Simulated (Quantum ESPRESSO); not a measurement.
# Barium (Im-3m): phonons by linear response

How does Barium (Im-3m) vibrate, and is this structure a minimum?

Method: DFT PBE, scalar-relativistic, plane waves, PseudoDojo norm-conserving pseudopotentials, in Quantum ESPRESSO 7.5.

The database entry behind the starting cell differs from later determinations by our own check (0.1 to 0.3 % short, probably kX units), so it need not match the best structure at ambient conditions.

### 1. Set-up

The structure is cubic, space group Im-3m (No. 229). Conventional cell: a = 5.013 Å, b = 5.013 Å, c = 5.013 Å, α = 90.00°, β = 90.00°, γ = 90.00°. Nearest to Ba lie 8 Ba at 4.34 Å.

### 2. A first look

A cheap run with smearing and empty bands tells whether the crystal has a gap, which decides between fixed occupations and smearing later on.

probe.in reads:

```
&control
   calculation = 'scf'
   prefix = 'x'
   outdir = './tmp'
   pseudo_dir = './pseudo'
   tprnfor = .true.
   tstress = .true.
   verbosity = 'high'
/
&system
   ibrav = 0
   nat = 1
   ntyp = 1
   ecutwfc = 63.0
   occupations = 'smearing'
   smearing = 'gaussian'
   degauss = 0.01
/
&electrons
   conv_thr = 1.0d-07
   mixing_beta = 0.7
   electron_maxstep = 100
/
ATOMIC_SPECIES
 Ba    137.3270  Ba.upf
CELL_PARAMETERS angstrom
     2.506500000    2.506500000    2.506500000
    -2.506500000    2.506500000    2.506500000
    -2.506500000   -2.506500000    2.506500000
ATOMIC_POSITIONS crystal
 Ba     0.000000000   0.000000000   0.000000000
K_POINTS automatic
 6 6 6 0 0 0
```

On the command line:

```
$ OMP_NUM_THREADS=1 mpirun -n 4 pw.x -nk 4 -in probe.in > probe.out
```

Output:

```text
[banners, grids, parts of the stress and lines that vanish by symmetry left out]
Program PWSCF v.7.5
     Message from routine setup:
     using ibrav=0 with symmetry is DISCOURAGED, use correct ibrav instead
[...]
kinetic-energy cutoff     =      63.0000  Ry
     charge density cutoff     =     252.0000  Ry
     scf convergence threshold =      1.0E-07
[...]
Exchange-correlation= PBE
                           (   1   4   3   4   0   0   0)
[...]
48 Sym. Ops., with inversion, found
[...]
(     0          1          0      )
                  (     0          0          1      )
[...]
( -0.0000000  1.0000000 -0.0000000 )
                  ( -0.0000000 -0.0000000  1.0000000 )
[...]
(     1         -1          1      )
                  (     1          0          0      )
[...]
(  1.0000000  0.0000000 -0.0000000 )
                  ( -0.0000000 -1.0000000 -0.0000000 )
[...]
(     1          0          0      )
                  (     0          0         -1      )
[...]
( -1.0000000 -0.0000000 -0.0000000 )
                  (  0.0000000  1.0000000 -0.0000000 )
[...]
number of k points=    16  Gaussian smearing, width (Ry)=  0.0100
[...]
End of self-consistent calculation
[...]
the Fermi energy is     5.9087 ev
!    total energy              =     -56.18016410 Ry
[...]
convergence has been achieved in   4 iterations
[...]
atom    1 type  1   force =     0.00000000    0.00000000    0.00000000
[...]
Total force =     0.000000     Total SCF correction =     0.000000
[...]
total   stress  (Ry/bohr**3)                   (kbar)     P=        1.54
[...]
XML data file, charge density, pseudopotentials, collected wavefunctions

   JOB DONE.
```

The job ended after 2.6 s (4 MPI ranks of Arm Neoverse V1, shared host; 10 s of CPU time).

This step gave:

* volume per atom: 62.99 Å³
* pressure: 0.154 GPa
* gap on the k-mesh: 0 eV

No gap opens on this mesh, so smearing is kept; the start stands at 0.15 GPa.

### 3. Relaxation

The relaxation runs at a cutoff a fifth above that of the response, since stress converges more slowly with the basis than frequencies do. Forces and stress are brought to rest with tight thresholds.

relax.in reads:

```
&control
   calculation = 'vc-relax'
   prefix = 'x'
   outdir = './tmp'
   pseudo_dir = './pseudo'
   tprnfor = .true.
   tstress = .true.
   forc_conv_thr = 2.0d-05
   etot_conv_thr = 1.0d-07
   nstep = 40
/
&system
   ibrav = 0
   nat = 1
   ntyp = 1
   ecutwfc = 76
   occupations = 'smearing'
   smearing = 'mv'
   degauss = 0.02
/
&electrons
   conv_thr = 1.0d-11
   mixing_beta = 0.7
   electron_maxstep = 100
/
&ions
/
&cell
   press_conv_thr = 0.2
/
ATOMIC_SPECIES
 Ba    137.3270  Ba.upf
CELL_PARAMETERS angstrom
     2.506500000    2.506500000    2.506500000
    -2.506500000    2.506500000    2.506500000
    -2.506500000   -2.506500000    2.506500000
ATOMIC_POSITIONS crystal
 Ba     0.000000000   0.000000000   0.000000000
K_POINTS automatic
 10 10 10 0 0 0
```

On the command line:

```
$ OMP_NUM_THREADS=1 mpirun -n 4 pw.x -nk 4 -in relax.in > relax.out
```

Output:

```text
[banners, grids, parts of the stress and lines that vanish by symmetry left out]
[banner, memory and clock lines left out]
Program PWSCF v.7.5

[...]
kinetic-energy cutoff     =      76.0000  Ry
     charge density cutoff     =     304.0000  Ry
     scf convergence threshold =      1.0E-11
[...]
energy convergence thresh.=      1.0E-07
     force convergence thresh. =      2.0E-05
     press convergence thresh. =      2.0E-01
     Exchange-correlation= PBE
                           (   1   4   3   4   0   0   0)
[...]
48 Sym. Ops., with inversion, found
[...]
number of k points=    47  Marzari-Vanderbilt smearing, width (Ry)=  0.0200
[...]
End of self-consistent calculation
[...]
the Fermi energy is     5.8814 ev
!    total energy              =     -56.17983468 Ry
[...]
convergence has been achieved in   7 iterations
[...]
atom    1 type  1   force =     0.00000000    0.00000000    0.00000000
     Total force =     0.000000     Total SCF correction =     0.000000
[...]
total   stress  (Ry/bohr**3)                   (kbar)     P=        0.84
[...]
number of bfgs steps    =   0
[...]
CELL_PARAMETERS (angstrom)
[...]
ATOMIC_POSITIONS (crystal)
Ba               0.0000000000        0.0000000000        0.0000000000
[...]
New effective cutoffs (rho, wfc):  303.45   75.97
[...]
End of self-consistent calculation
[...]
the Fermi energy is     5.8782 ev
!    total energy              =     -56.17983570 Ry
[...]
convergence has been achieved in   3 iterations
[...]
atom    1 type  1   force =     0.00000000    0.00000000    0.00000000
     Total force =     0.000000     Total SCF correction =     0.000000
[...]
total   stress  (Ry/bohr**3)                   (kbar)     P=        0.80
[...]
number of bfgs steps    =   1
[...]
WARNING: bfgs curvature condition failed, Theta= 0.839
[...]
CELL_PARAMETERS (angstrom)
[...]
ATOMIC_POSITIONS (crystal)
Ba               0.0000000000        0.0000000000        0.0000000000
[...]
New effective cutoffs (rho, wfc):  303.36   75.94
[...]
End of self-consistent calculation
[...]
the Fermi energy is     5.8747 ev
!    total energy              =     -56.17983678 Ry
[...]
convergence has been achieved in   4 iterations
[...]
atom    1 type  1   force =     0.00000000    0.00000000    0.00000000
     Total force =     0.000000     Total SCF correction =     0.000000
[...]
total   stress  (Ry/bohr**3)                   (kbar)     P=        0.76
[...]
number of bfgs steps    =   2
[...]
CELL_PARAMETERS (angstrom)
[...]
ATOMIC_POSITIONS (crystal)
Ba               0.0000000000        0.0000000000        0.0000000000
[...]
New effective cutoffs (rho, wfc):  303.21   75.91
[...]
End of self-consistent calculation
[...]
the Fermi energy is     5.8694 ev
!    total energy              =     -56.17983828 Ry
[...]
convergence has been achieved in   5 iterations
[...]
atom    1 type  1   force =     0.00000000    0.00000000    0.00000000
     Total force =     0.000000     Total SCF correction =     0.000000
[...]
number of bfgs steps    =   4
[...]
New effective cutoffs (rho, wfc):  302.68   75.77
[...]
the Fermi energy is     5.8497 ev
!    total energy              =     -56.17984274 Ry
[...]
convergence has been achieved in   5 iterations
[...]
atom    1 type  1   force =     0.00000000    0.00000000    0.00000000
     Total force =     0.000000     Total SCF correction =     0.000000
[...]
total   stress  (Ry/bohr**3)                   (kbar)     P=        0.46
[...]
number of bfgs steps    =   5
[...]
New effective cutoffs (rho, wfc):  302.19   75.65
[...]
the Fermi energy is     5.8320 ev
!    total energy              =     -56.17984521 Ry
[...]
convergence has been achieved in   6 iterations
[...]
atom    1 type  1   force =     0.00000000    0.00000000    0.00000000
     Total force =     0.000000     Total SCF correction =     0.000000
[...]
total   stress  (Ry/bohr**3)                   (kbar)     P=        0.25
[...]
number of bfgs steps    =   6
[...]
New effective cutoffs (rho, wfc):  301.63   75.51
[...]
the Fermi energy is     5.8112 ev
!    total energy              =     -56.17984623 Ry
[...]
convergence has been achieved in   6 iterations
[...]
atom    1 type  1   force =     0.00000000    0.00000000    0.00000000
     Total force =     0.000000     Total SCF correction =     0.000000
[...]
total   stress  (Ry/bohr**3)                   (kbar)     P=        0.00
[...]
number of bfgs steps    =   7
[...]
small trust_radius: resetting bfgs history
[...]
CELL_PARAMETERS (angstrom)
[...]
ATOMIC_POSITIONS (crystal)
Ba               0.0000000000        0.0000000000        0.0000000000
[...]
New effective cutoffs (rho, wfc):  301.63   75.51
[...]
End of self-consistent calculation
[...]
the Fermi energy is     5.8112 ev
!    total energy              =     -56.17984623 Ry
[...]
convergence has been achieved in   1 iterations
[...]
atom    1 type  1   force =     0.00000000    0.00000000    0.00000000
     Total force =     0.000000     Total SCF correction =     0.000000
[...]
total   stress  (Ry/bohr**3)                   (kbar)     P=        0.00
[...]
bfgs converged in   9 scf cycles and   8 bfgs steps
[...]
End of BFGS Geometry Optimization
     Final enthalpy           =     -56.1798462299 Ry
     File ./tmp/x.bfgs deleted, as requested
[...]
CELL_PARAMETERS (angstrom)
[...]
ATOMIC_POSITIONS (crystal)
Ba               0.0000000000        0.0000000000        0.0000000000
[...]
Final scf calculation at the relaxed structure.
[...]
kinetic-energy cutoff     =      76.0000  Ry
     charge density cutoff     =     304.0000  Ry
     scf convergence threshold =      1.0E-13
[...]
press convergence thresh. =      2.0E-01
     Exchange-correlation= PBE
                           (   1   4   3   4   0   0   0)
[...]
48 Sym. Ops., with inversion, found
[...]
number of k points=    47  Marzari-Vanderbilt smearing, width (Ry)=  0.0200
[...]
c_bands:  1 eigenvalues not converged
     c_bands:  2 eigenvalues not converged
     c_bands:  1 eigenvalues not converged
     c_bands:  1 eigenvalues not converged
[...]
c_bands:  1 eigenvalues not converged
     c_bands:  1 eigenvalues not converged
[...]
End of self-consistent calculation
[...]
the Fermi energy is     5.8112 ev
!    total energy              =     -56.17984641 Ry
[...]
convergence has been achieved in   8 iterations
[...]
atom    1 type  1   force =     0.00000000    0.00000000    0.00000000
     Total force =     0.000000     Total SCF correction =     0.000000
[...]
total   stress  (Ry/bohr**3)                   (kbar)     P=        0.00
[...]
XML data file, charge density, pseudopotentials, collected wavefunctions
```

Elapsed: 55 s, on 4 MPI ranks.

Relaxation path:

```tsv
step	energy less that of the first step (eV)	largest force (eV/Å)	pressure (GPa)	volume (Å³)
1	0.0000	0.0000	0.08	62.99
2	0.0000	0.0000	0.08	63.02
3	0.0000	0.0000	0.08	63.05
4	0.0000	0.0000	0.07	63.09
5	-0.0001	0.0000	0.06	63.16
6	-0.0001	0.0000	0.05	63.26
7	-0.0001	0.0000	0.03	63.41
8	-0.0002	0.0000	0.00	63.59
9	-0.0002	0.0000	0.00	63.59
10	-0.0002	0.0000	0.00	63.59
```

```tsv
conventional cell, symmetrised	before	after	change
a (Å)	5.013	5.029	+0.3 %
b (Å)	5.013	5.029	+0.3 %
c (Å)	5.013	5.029	+0.3 %
volume (Å³/atom)	62.99	63.59	+1.0 %
```

Final coordinates:

```xyz
1
Lattice="2.5144 2.5144 2.5144 -2.5144 2.5144 2.5144 -2.5144 -2.5144 2.5144" Properties=species:S:1:pos:R:3 pbc="T T T"
Ba    0.0000    0.0000    0.0000
```

The last row of the table of steps is pw.x's closing run on a basis chosen anew for the final cell, so its energy can jump.

This step gave:

```yaml
volume_per_atom: 63.59 Å³
pressure: 0 GPa
```

The volume changes by +1.0 % from the cell with which this run began.

### 4. Self-consistent run for the response

Perturbation theory inherits every error of the wavefunctions, so the threshold is set near the limit of the arithmetic. Smearing stays on, as the first look found no gap above 0.3 eV.

scf.in reads:

```
&control
   calculation = 'scf'
   prefix = 'x'
   outdir = './tmp'
   pseudo_dir = './pseudo'
   tprnfor = .true.
   tstress = .true.
/
&system
   ibrav = 0
   nat = 1
   ntyp = 1
   ecutwfc = 63.0
   occupations = 'smearing'
   smearing = 'mv'
   degauss = 0.02
/
&electrons
   conv_thr = 1.0d-12
   mixing_beta = 0.7
   electron_maxstep = 100
/
ATOMIC_SPECIES
 Ba    137.3270  Ba.upf
CELL_PARAMETERS angstrom
     2.514435677    2.514435677    2.514435677
    -2.514435677    2.514435677    2.514435677
    -2.514435677   -2.514435677    2.514435677
ATOMIC_POSITIONS crystal
 Ba     0.000000000   0.000000000   0.000000000
K_POINTS automatic
 12 12 12 0 0 0
```

On the command line:

```
$ OMP_NUM_THREADS=1 mpirun -n 4 pw.x -nk 4 -in scf.in > scf.out
```

Output:

```text
[banners, grids, parts of the stress and lines that vanish by symmetry left out]
[banner, memory and clock lines left out]
Program PWSCF v.7.5

[...]
kinetic-energy cutoff     =      63.0000  Ry
     charge density cutoff     =     252.0000  Ry
     scf convergence threshold =      1.0E-12
[...]
Exchange-correlation= PBE
                           (   1   4   3   4   0   0   0)
[...]
48 Sym. Ops., with inversion, found
[...]
number of k points=    72  Marzari-Vanderbilt smearing, width (Ry)=  0.0200
[...]
End of self-consistent calculation
[...]
the Fermi energy is     5.8091 ev
!    total energy              =     -56.17984281 Ry
[...]
convergence has been achieved in   8 iterations
[...]
atom    1 type  1   force =     0.00000000    0.00000000    0.00000000
     Total force =     0.000000     Total SCF correction =     0.000000
[...]
total   stress  (Ry/bohr**3)                   (kbar)     P=       -0.01
[...]
XML data file, charge density, pseudopotentials, collected wavefunctions
```

It took 12 s on 4 MPI ranks; 48 s of CPU time.

Numbers from this step:

- pressure: -0.001 GPa

The cell stands at -0.001 GPa, close enough for phonons.

(Continued in part 2 of 3.)

[Host names and launcher messages were left out of these logs when they were recorded.]

[Logs are printed without paths, hosts, clocks, repeated set-up lines and the standing remarks that a program may print on its own settings, such as how far it seeks lower states.]

[Hosts, paths, dates, database ids (printed as entryN), source tags and the programs' standing remarks are cut or masked in the printed files.]
